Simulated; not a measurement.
# Simulated STM of Fe(100)-c(2x2)-Br, top site, part 2 of 3

Aim: Tersoff-Hamann images and vacuum spectra of Fe(100)-c(2x2)-Br, top site.

Plane-wave DFT, PBE, built-in PAW (the session's first sound run).

So far, work function, upper face (eV): step 2 (relaxation) 5.55.

### 3. Band densities for the images

This step: plane-wave DFT, PBE, built-in PAW; Tersoff-Hamann images.

In the Tersoff-Hamann model the current follows the density of the states between the Fermi level and the bias, at the tip's place. That density is a faint tail, so the mesh is dense, empty bands are added and converged tightly, and narrow windows give the spectrum.

input.yaml

```yaml
crystal:
  lattice:
    - [4.058792924, 0.0, 0.0]
    - [0.0, 4.058792924, 0.0]
    - [0.0, 0.0, 25.3099058349]
  atoms:
    - { symbol: Fe, position: [0.0, 0.0, 0.3358368876], spin: 2.5 }
    - { symbol: Fe, position: [0.5, 0.5, 0.3358368876], spin: 2.5 }
    - { symbol: Fe, position: [0.0, 0.5, 0.3925340562], spin: 2.5 }
    - { symbol: Fe, position: [0.5, 0.0, 0.3925340562], spin: 2.5 }
    - { symbol: Fe, position: [0.0, 0.0, 0.4489654657], spin: 2.5 }
    - { symbol: Fe, position: [0.5, 0.5, 0.4490771327], spin: 2.5 }
    - { symbol: Fe, position: [0.0, 0.5, 0.5047523824], spin: 2.5 }
    - { symbol: Fe, position: [0.5, 0.0, 0.5047523824], spin: 2.5 }
    - { symbol: Fe, position: [0.0, 0.0, 0.560262172], spin: 2.5 }
    - { symbol: Fe, position: [0.5, 0.5, 0.5610252406], spin: 2.5 }
    - { symbol: Br, position: [0.0, 0.0, 0.6506202669] }
magnetization:
  spin_polarized: true
kpoints:
  mp_grid: { grid: [16, 16, 1] }
hamiltonian:
  xc: pbe
scf:
  occupations: { method: fermi_dirac, width: 0.05 }
  convergence: { dr2_threshold: 1.0e-09 }
  n_extra_bands: 23
efield:
  axis: 3
  dipole_correction: true
  ramp_position: 0.97
  ramp_width: 0.06
output:
  band_densities:
    - { e_range: [-0.1, 0] }
    - { e_range: [-0.5, 0] }
    - { e_range: [-1.0, 0] }
    - { e_range: [0, 0.1] }
    - { e_range: [0, 0.5] }
    - { e_range: [0, 1.0] }
    - { e_range: [-2.0, -1.8] }
    - { e_range: [-1.8, -1.6] }
    - { e_range: [-1.6, -1.4] }
    - { e_range: [-1.4, -1.2] }
    - { e_range: [-1.2, -1.0] }
    - { e_range: [-1.0, -0.8] }
    - { e_range: [-0.8, -0.6] }
    - { e_range: [-0.6, -0.4] }
    - { e_range: [-0.4, -0.2] }
    - { e_range: [-0.2, 0.0] }
    - { e_range: [0.0, 0.2] }
    - { e_range: [0.2, 0.4] }
    - { e_range: [0.4, 0.6] }
    - { e_range: [0.6, 0.8] }
    - { e_range: [0.8, 1.0] }
    - { e_range: [1.0, 1.2] }
    - { e_range: [1.2, 1.4] }
    - { e_range: [1.4, 1.6] }
    - { e_range: [1.6, 1.8] }
    - { e_range: [1.8, 2.0] }
  band_residual_tolerance: 0.0001
  dos: { projected: true, e_range: [-5, 4] }
  write_potential: true
  write_density: true
  volumetric_format: npy
```

Launch:

```
> dft run input.yaml --threads 4 --pin off --max-ram 12288MiB --backend cpu --events-out ev --progress --plain --runs-dir out
```

Numbers of over 12 decimals in the logs are rounded to 6 here.

Output:

```text
Warning: the band count 107 (scf.n_extra_bands) hosts the net moment |M| = 25.0000 μB (N_el = 167) but caps the reachable moment at 2·n_bands − N_el = 47.0000 μB, below the 116 bands that the automatic rule leaves for it — a moment growing past the seed, or the majority channel's smearing tail, pins there with fewer empty majority states than that count leaves; raise or omit scf.n_extra_bands unless the cap is intended
[...]
Crystal: 11 atoms, lattice volume = 416.950 Å³
Basis set: ecut = 420 eV, 8141 PW (Γ)
Bands: 107, of which v1, the nominal top of the filled ones, is band 84 counted from 1 (83 counted from 0)
Symmetry: 8 space group operations
k-points: 45 of 256
[...]
Starting moments: Σ|m| = 25 μB on 10 of 11 sites
[...]
SCF iter   1: F=—  HF=-47582.999743 eV  |F-HF|=—  |Δ(HF+E_count)|=         —  Δρ=5.31e-2 (↑2.90e-2 ↓5.31e-2)  dr2=2.86e1  dr2_m=5.46e0  M=26.148 μB ∫|m|=26.459 μB  β_m=1.00  ethr=3.10e-3  p=0.000 e·Å  D=8.27e-7 V/Å  ΔV_dip=-0.00 eV  dr2_dipole=1.29e-2  V_vac-E_F(+/−)=7.22/7.22 eV  ⟨swp⟩=9.5  Hψ=49403  notcnv=0  defer=55
[...]
SCF iter  17: F=-47584.607314 eV  HF=-47584.607314 eV  |F-HF|=2.98e-10  |Δ(HF+E_count)|=  1.38e-10  Δρ=1.39e-7 (↑9.39e-8 ↓1.39e-7)  dr2=1.59e-10  dr2_m=8.01e-12  M=26.791 μB ∫|m|=27.976 μB  ethr=1.00e-12  p=-0.150 e·Å  D=-6.53e-2 V/Å  ΔV_dip=1.65 eV  dr2_dipole=1.92e-13  V_vac-E_F(+/−)=5.54/3.89 eV  ⟨swp⟩=14.3  Hψ=40618  notcnv=0
SCF 1 converged in 17 iterations: F = -47584.607314 eV  dr2 = 1.59e-10
[...]
NSCF: frozen V_eff on 45 k-points
efield: sawtooth ramp at fractional position 0.9700 (kept from the solve that this one continues, or follows in the run), width 0.0600; the density the first Hamiltonian is built on has a dipole p = -0.150 e·Å; the dipole correction subtracts the counter field D = -6.53e-2 V/Å, which shifts the + side's vacuum level by +1.65 eV against the − side's; the planar-averaged density in the ramp window peaks in size at 1.4e-5 e/Å³
SCF converged after 17 iterations
Magnetization: 26.7914 μB (96.8957 up, 70.1043 down)
Absolute magnetization: 27.9759 μB (∫|ρ↑−ρ↓|, with the PAW one-centre terms)
[...]
Per-site moments (μB) at R_I (Å): [(2.981756, 1.025266), (2.997613, 1.025266), (2.440807, 1.023666), (2.440807, 1.023666), (2.465650, 1.019809), (2.447022, 1.019143), (2.428943, 1.018159), (2.428943, 1.018159), (2.795876, 0.943369), (3.047335, 1.022715), (0.085086, 0.943369)]
Free energy (F): -47584.607314 eV
[...]
Internal energy: -47584.523319 eV  (E = F + TS)
E sigma→0 (E₀):  -47584.565317 eV
Entropy (-TS):   -0.083994 eV (-7.636 meV/atom)
Fermi energy:    2.373028 eV
Dipole field:    D = -0.065279 V/Å  (p = -0.150416 e·Å, saw-weighted, corrected)
Work function:   Φ+ = 5.5448 eV   Φ− = 3.8926 eV
[...]
--- Band table (eV; the first three rows and the last of 90) ---
  k-point 0 ↑: bands = [... 80 lower, 0.9759, 1.0112, 1.0112, 1.3092, 1.3273, 1.4166, 1.4226, 1.4266, ... 19 higher]
  k-point 1 ↑: bands = [... 80 lower, 0.9831, 1.0255, 1.0824, 1.2988, 1.3214, 1.3774, 1.4068, 1.4256, ... 19 higher]
  k-point 2 ↑: bands = [... 80 lower, 1.0042, 1.0540, 1.1915, 1.2672, 1.3070, 1.3156, 1.3730, 1.4161, ... 19 higher]
  k-point 44 ↓: bands = [... 80 lower, 3.4245, 3.4245, 3.7409, 3.8164, 3.8268, 3.8268, 3.8619, 4.0146, ... 19 higher]
--- Band densities, each state counted as filled ---
  window                                       electrons  max residual (eV)  cut levels
  e_range: [-0.1, 0]                 0.375000 + 0.574219             5.4e-6           0
  e_range: [-0.5, 0]                 3.226562 + 3.007812             5.4e-6           0
  e_range: [-1, 0]                   8.527344 + 7.960938             5.4e-6           0
  e_range: [0, 0.1]                  0.257812 + 0.867188             5.2e-6           0
  e_range: [0, 0.5]                  0.960938 + 4.429688             5.5e-6           0
  e_range: [0, 1]                    1.757812 + 8.292969             5.5e-6           0
  e_range: [-2, -1.8]                2.296875 + 1.121094             2.3e-6           0
  e_range: [-1.8, -1.6]              2.285156 + 0.996094             2.5e-6           0
  e_range: [-1.6, -1.4]              1.957031 + 1.964844             2.5e-6           0
  e_range: [-1.4, -1.2]              3.699219 + 2.500000             2.8e-6           0
  e_range: [-1.2, -1]                3.976562 + 2.234375             2.2e-6           0
  e_range: [-1, -0.8]                3.320312 + 2.250000             2.7e-6           0
  e_range: [-0.8, -0.6]              1.277344 + 1.906250             2.8e-6           0
  e_range: [-0.6, -0.4]              1.476562 + 1.527344             2.2e-6           0
  e_range: [-0.4, -0.2]              1.492188 + 1.281250             5.1e-6           0
  e_range: [-0.2, 0]                 0.960938 + 0.996094             5.4e-6           0
  e_range: [0, 0.2]                  0.421875 + 1.429688             5.2e-6           0
  e_range: [0.2, 0.4]                0.445312 + 2.035156             5.1e-6           0
  e_range: [0.4, 0.6]                0.218750 + 1.679688             5.5e-6           0
  e_range: [0.6, 0.8]                0.390625 + 1.742188             5.4e-6           0
  e_range: [0.8, 1]                  0.281250 + 1.406250             5.0e-6           0
  e_range: [1, 1.2]                  0.316406 + 1.867188             4.9e-6           0
  e_range: [1.2, 1.4]                0.312500 + 2.843750             4.9e-6           0
  e_range: [1.4, 1.6]                0.453125 + 3.324219             3.8e-6           0
  e_range: [1.6, 1.8]                0.296875 + 2.675781             4.4e-6           0
  e_range: [1.8, 2]                  0.359375 + 3.800781             5.9e-6           0
```

It took 5.4 min on 4 threads of Intel Xeon Platinum 8259CL at 2.50GHz (Skylake/Cascade Lake), shared host; peak memory 4.1 GiB.

The column dr2 measures how far the density is from self-consistency, as an energy; F and HF (Harris–Foulkes) agree once it is small.

This step gave:

```
energy at zero smearing        : -47584.5653 eV
total moment                   : 26.79 μB
work function, upper face      : 5.545 eV
work function, lower face      : 3.893 eV
dipole along the normal        : -0.1504 e·Å
decay constant at -0.1 V       : 1.293 Å⁻¹
decay constant at -0.5 V       : 1.301 Å⁻¹
decay constant at -1 V         : 1.355 Å⁻¹
decay constant at +0.1 V       : 1.343 Å⁻¹
decay constant at +0.5 V       : 1.361 Å⁻¹
decay constant at +1 V         : 1.370 Å⁻¹
step between the vacuum levels : 1.652 eV
```

Tip height over the top atom over a1 and a2. Constant current at the density 5.357e-07 e/Å^3, sample bias +0.1 V, tip polarisation 0.4 along the up spin.

Ten even steps from '_' (2.83 Å) to '@' (3.81 Å), each cell a mean:
```
@@@@@@@@@@@@%%%%%%####****++++++++++****####%%%%%%@@@@@@@@@@
@@@@@@@@@@@@%%%%####****++++++++++++++****####%%%%@@@@@@@@@@
@@@@@@@@@@%%%%%%####****++++======++++****####%%%%%%@@@@@@@@
@@@@@@%%%%%%%%####****++++==========++++****####%%%%%%%%@@@@
%%%%%%%%%%%%####****++++====------====++++****####%%%%%%%%%%
%%%%%%########****++++====----------====++++****########%%%%
##########****++++++==----::::::::::----==++++++****########
************++++====----::::......::::----====++++**********
****++++++++======--::::....______....::::--======++++++++**
++++++++++====----::::....__________....::::----====++++++++
++++++++======----::::..______________..::::----======++++++
++++++++======----::::....__________....::::----======++++++
++++++++++++====----::::....______....::::----====++++++++++
**********++++++====--::::..........::::--====++++++********
########******++++====----::::::::::----====++++******######
############******++====------::------====++******##########
%%%%%%%%%%######****++++====------====++++****######%%%%%%%%
@@@@%%%%%%%%%%####****++++==========++++****####%%%%%%%%%%@@
@@@@@@@@@@%%%%%%####****++++======++++****####%%%%%%@@@@@@@@
@@@@@@@@@@@@%%%%####****++++++++++++++****####%%%%@@@@@@@@@@
@@@@@@@@@@@@%%%%%%####****++++++++++****####%%%%%%@@@@@@@@@@
@@@@@@@@@@@@%%%%%%####****++++++++++****####%%%%%%@@@@@@@@@@
```
Columns: a1 from 0 to 0.967; rows upwards: a2 from 0 to 0.967.

Tip height over the top atom over a1 and a2. Constant current at the density 2.357e-06 e/Å^3, sample bias +0.5 V, tip polarisation 0.4 along the up spin.

Ten even steps from '0' (3.04 Å) to '9' (3.77 Å), each cell a mean:
```
999999887766554445566778899999
999998887765544444556778889999
999988877665544444556677888999
988888776655443334455667788888
888877766554433333445566777888
777776665543332223334556667777
776666554433222122233445566667
666655544332211111223344555666
555544433221100000112233444555
444444332211000000011223344444
444443332211000000011223334444
444444332211000000011223344444
555544433221100000112233444555
665555443322111111122334455556
666666554433221112233445566666
777776655443322222334455667777
888877766554333333345566777888
888888776655443334455667788888
999988877665444444456677888999
999998887765544444556778889999
999999887766554445566778899999
999999887766554445566778899999
```
Columns: a1 from 0 to 0.967; rows upwards: a2 from 0 to 0.967.

Tip height over the top atom over a1 and a2. Constant current at the density 3.600e-06 e/Å^3, sample bias +1 V.

Values in Å, 12 rows by 16 columns, each cell a mean:
```
3.66 3.66 3.64 3.61 3.58 3.54 3.50 3.47 3.46 3.48 3.51 3.56 3.59 3.63 3.65 3.66
3.64 3.64 3.62 3.59 3.55 3.51 3.47 3.44 3.43 3.45 3.49 3.53 3.57 3.60 3.63 3.64
3.60 3.60 3.58 3.55 3.51 3.46 3.42 3.39 3.38 3.40 3.44 3.48 3.53 3.56 3.59 3.60
3.56 3.55 3.52 3.49 3.45 3.40 3.35 3.32 3.31 3.33 3.38 3.42 3.47 3.51 3.54 3.55
3.50 3.49 3.47 3.43 3.39 3.34 3.29 3.25 3.24 3.27 3.31 3.36 3.41 3.45 3.48 3.50
3.47 3.46 3.44 3.40 3.35 3.30 3.25 3.21 3.20 3.23 3.27 3.32 3.38 3.42 3.45 3.47
3.48 3.47 3.45 3.41 3.36 3.31 3.26 3.22 3.21 3.24 3.28 3.33 3.38 3.43 3.46 3.48
3.52 3.51 3.49 3.45 3.41 3.36 3.31 3.28 3.27 3.29 3.33 3.38 3.43 3.47 3.50 3.52
3.58 3.57 3.55 3.52 3.47 3.43 3.38 3.35 3.34 3.36 3.40 3.45 3.49 3.53 3.56 3.57
3.62 3.61 3.59 3.56 3.53 3.48 3.44 3.41 3.40 3.42 3.46 3.50 3.54 3.58 3.60 3.62
3.65 3.65 3.63 3.60 3.56 3.52 3.48 3.45 3.45 3.47 3.50 3.54 3.58 3.62 3.64 3.65
3.67 3.66 3.64 3.62 3.58 3.54 3.50 3.47 3.47 3.49 3.52 3.56 3.60 3.63 3.65 3.66
```
Columns: a1 from 0 to 0.967; rows upwards: a2 from 0 to 0.967.

Tip height over the top atom over a1 and a2. Constant current at the density 6.284e-06 e/Å^3, sample bias -1 V.

Ten even steps from '0' (3.06 Å) to '9' (3.75 Å), each cell a mean:
```
999999887766555555566778899999
999998887766554445566778889999
999988877665544444556677888999
998888776655444444455667788889
888887766554433333445566778888
777777665544332223344556677777
777666555433222222233455566677
666655544332211111223344555666
555554443321110001112334445555
555544433221000000012233444555
554444332211000000011223344445
555444433211000000011233444455
555554433221100000112233445555
666555544332111111123344555566
776666554433222122233445566667
777776665543332223334556667777
888877766554433333445566777888
888888776655444344455667788888
999988877665544444556677888999
999998887766554445566778889999
999999887766555555566778899999
999999887766555555566778899999
```
Columns: a1 from 0 to 0.967; rows upwards: a2 from 0 to 0.967.

Density over a1 and a2. Constant height 3.5 Å over the top atom, sample bias -0.5 V.

Ten even steps from '0' (1.55 × 1e-6 e/Å³) to '9' (8.44 × 1e-6 e/Å³), each cell a mean:
```
999987665433222222233456678999
999887655433222222233455678899
888776654432222122223445667788
777665544322211111222344556677
666655443222111111122234455666
555544332221111011112223344555
444433322111000000011122333444
333332221110000000001112223333
222222111100000000000111122222
222221111000000000000011112222
222211111000000000000011111222
222221111000000000000011112222
222222111100000000000111122222
333322211110000000001111222333
444333222111000000011122233344
554444332211110001111223344445
666554433221111111112233445566
777665543322211111222334556677
888776554332221112223345567788
998877655433222222233455677889
999887665433222222233456678899
999987765443222222234456778999
```
Columns: a1 from 0 to 0.967; rows upwards: a2 from 0 to 0.967.

The local density of states 4 A over the top atom by energy, zero at the Fermi level; values in e/(Å³ eV):

| energy (eV) | mean over the cell | over Br (atom 11) |
| --- | --- | --- |
| -1.90 | 6.6e-7 | 9.4e-7 |
| -1.70 | 2.9e-7 | 2.6e-7 |
| -1.50 | 3.5e-7 | 4.1e-7 |
| -1.30 | 5.5e-7 | 4.6e-7 |
| -1.10 | 8.2e-7 | 1.1e-6 |
| -0.90 | 1.7e-6 | 3.2e-6 |
| -0.70 | 6.8e-7 | 1.3e-6 |
| -0.50 | 9.1e-7 | 1.9e-6 |
| -0.30 | 2.9e-6 | 5.1e-6 |
| -0.10 | 1.8e-6 | 3.3e-6 |
| -0.05 | 1.7e-6 | 3.1e-6 |
| 0.05 | 1.0e-6 | 2.2e-6 |
| 0.10 | 1.2e-6 | 2.6e-6 |
| 0.30 | 9.3e-7 | 1.6e-6 |
| 0.50 | 6.8e-7 | 4.4e-7 |
| 0.70 | 1.3e-6 | 1.9e-6 |
| 0.90 | 4.9e-7 | 2.5e-7 |
| 1.10 | 2.7e-6 | 3.3e-6 |
| 1.30 | 6.7e-6 | 8.6e-6 |
| 1.50 | 6.4e-6 | 9.1e-6 |
| 1.70 | 4.1e-6 | 7.0e-6 |
| 1.90 | 9.9e-6 | 1.6e-5 |

The spin polarisation of the vacuum states at 4 A by energy, zero at the Fermi level:

| energy (eV) | mean over the cell | over Br (atom 11) |
| --- | --- | --- |
| -1.90 | -0.215 | -0.519 |
| -1.70 | 0.521 | 0.286 |
| -1.50 | 0.233 | 0.278 |
| -1.30 | 0.531 | 0.278 |
| -1.10 | 0.491 | 0.504 |
| -0.90 | 0.712 | 0.789 |
| -0.70 | 0.487 | 0.523 |
| -0.50 | 0.776 | 0.768 |
| -0.30 | 0.962 | 0.959 |
| -0.10 | 0.974 | 0.981 |
| -0.05 | 0.979 | 0.979 |
| 0.05 | 0.944 | 0.963 |
| 0.10 | 0.962 | 0.975 |
| 0.30 | 0.688 | 0.864 |
| 0.50 | -0.570 | 0.541 |
| 0.70 | 0.400 | 0.931 |
| 0.90 | -0.137 | 0.388 |
| 1.10 | 0.791 | 0.891 |
| 1.30 | 0.741 | 0.905 |
| 1.50 | 0.372 | 0.504 |
| 1.70 | -0.441 | -0.430 |
| 1.90 | -0.0777 | -0.0533 |

States from -1 to 0 eV. The planar mean of the window's density by height over the top atom:

| height over the top atom (Å) | planar mean of the window's density (e/Å³) |
| --- | --- |
| 1.50 | 0.00141 |
| 1.75 | 7.2e-4 |
| 2.00 | 3.7e-4 |
| 2.25 | 1.9e-4 |
| 2.50 | 9.5e-5 |
| 2.75 | 4.8e-5 |
| 3.00 | 2.5e-5 |
| 3.25 | 1.2e-5 |
| 3.50 | 6.3e-6 |
| 3.75 | 3.2e-6 |
| 4.00 | 1.6e-6 |
| 4.25 | 8.2e-7 |
| 4.50 | 4.2e-7 |
| 4.75 | 2.1e-7 |
| 5.00 | 1.1e-7 |
| 5.25 | 5.6e-8 |
| 5.50 | 2.9e-8 |
| 5.75 | 1.5e-8 |
| 6.00 | 7.8e-9 |
| 6.25 | 4.1e-9 |
| 6.50 | 2.2e-9 |
| 6.75 | 1.2e-9 |
| 7.00 | 6.9e-10 |

Projected DOS per atom over height of the atomic layer and energy from the Fermi level. Layers: Fe2 Fe2 Fe2 Fe2 Fe2 Br from below.

Values in states/eV, 22 rows by 6 columns, each cell a mean:
```
0.17 0.20 0.20 0.22 0.18 0.04
0.22 0.28 0.27 0.29 0.25 0.06
0.26 0.34 0.36 0.36 0.30 0.07
0.27 0.67 0.69 0.66 0.33 0.07
0.83 1.92 1.75 2.02 1.28 0.20
1.20 1.68 1.83 1.87 1.32 0.15
1.89 1.43 1.01 1.22 1.43 0.18
1.21 0.67 0.71 0.51 1.28 0.19
1.79 0.38 0.69 0.28 1.64 0.21
1.55 0.66 0.62 0.67 1.06 0.14
0.90 1.50 1.63 1.61 1.01 0.27
1.29 2.04 1.93 2.34 1.52 0.43
1.83 3.88 3.83 4.06 1.93 0.72
1.94 2.19 1.33 1.49 1.40 0.87
1.95 1.17 1.38 1.25 2.03 1.65
2.20 1.34 1.43 1.24 1.76 1.44
2.77 1.22 1.36 1.48 2.10 1.98
1.75 1.36 2.04 1.32 1.65 1.75
1.44 1.12 0.71 1.15 1.94 1.92
1.21 1.07 0.87 0.82 1.20 1.20
0.59 0.80 1.00 0.87 0.97 0.75
0.26 0.41 0.50 0.42 0.35 0.27
```
Columns: height of the atomic layer (Å) from 8.5 to 16.5 (not evenly spaced); rows upwards: energy from the Fermi level (eV) from -4.97 to 3.85.

Site moment by atom:

| atom | site moment (μB) |
| --- | --- |
| Fe1 | 2.98 |
| Fe2 | 3.00 |
| Fe3 | 2.44 |
| Fe4 | 2.44 |
| Fe5 | 2.47 |
| Fe6 | 2.45 |
| Fe7 | 2.43 |
| Fe8 | 2.43 |
| Fe9 | 2.80 |
| Fe10 | 3.05 |
| Br11 | 0.09 |

Spin density in the ca plane at fractional y = 0.000, with atoms of Fe and Br within 0.2 Å of it.

Ten even steps from '0' (0.0 e/Å³) to '9' (6.0 e/Å³), each cell a mean:
```
00155100002530000036200000000000000000000000
00010000000000000001000000000000000000000000
00000000000000000000000000000000000000000000
00000001000000010000000000000000000000000000
00000015300000253000000000000000000000000000
00000027510000484000000000000000000000000000
00000002100000121000000000000000000000000000
00000000000000000000000000000000000000000000
00000000000000000000000000000000000000000000
00122000001210000012100000000000000000000000
00288100003851000059300000000000000000000000
```
Columns run along c (16.0 Å, from fractional 0.29 to 0.92 of the cell), rows up along a (4.1 Å). Atoms in or near the plane, at fractional coordinates: Fe at (0.34, 0.00), Fe at (0.39, 0.50), Fe at (0.45, 0.00), Fe at (0.50, 0.50), Fe at (0.56, 0.00), Br at (0.65, 0.00).

Band density in the ca plane at fractional y = 0.000, with atoms of Fe and Br within 0.2 Å of it.

Ten steps, logarithmic in the rise over the least value, from '0' (0.00 Å⁻³) to '9' (0.19 Å⁻³), each cell a mean:
```
23698521136874112468620120121000000000000000
23455421124442111245310111111000000000000000
12223322211111222222100000000000000000000000
11111245531112565321100000000000000000000000
11111268741112787311100000000000000000000000
11111169841102797311100000000000000000000000
11111257641112676321100000000000000000000000
11222234321111343221100000000000000000000000
12344321112332112234210011110000000000000000
23677521125663112357520121111000000000000000
23799621127984112479730220121000000000000000
```
Columns run along c (16.0 Å, from fractional 0.29 to 0.92 of the cell), rows up along a (4.1 Å). Atoms in or near the plane, at fractional coordinates: Fe at (0.34, 0.00), Fe at (0.39, 0.50), Fe at (0.45, 0.00), Fe at (0.50, 0.50), Fe at (0.56, 0.00), Br at (0.65, 0.00).

[end of part 2 of 3]

[Logs are printed without paths, hosts, clocks, repeated set-up lines and the standing remarks that a program may print on its own settings, such as how far it seeks lower states.]

[Hosts, paths, dates, database ids (printed as entryN), source tags and the programs' standing remarks are cut or masked in the printed files.]
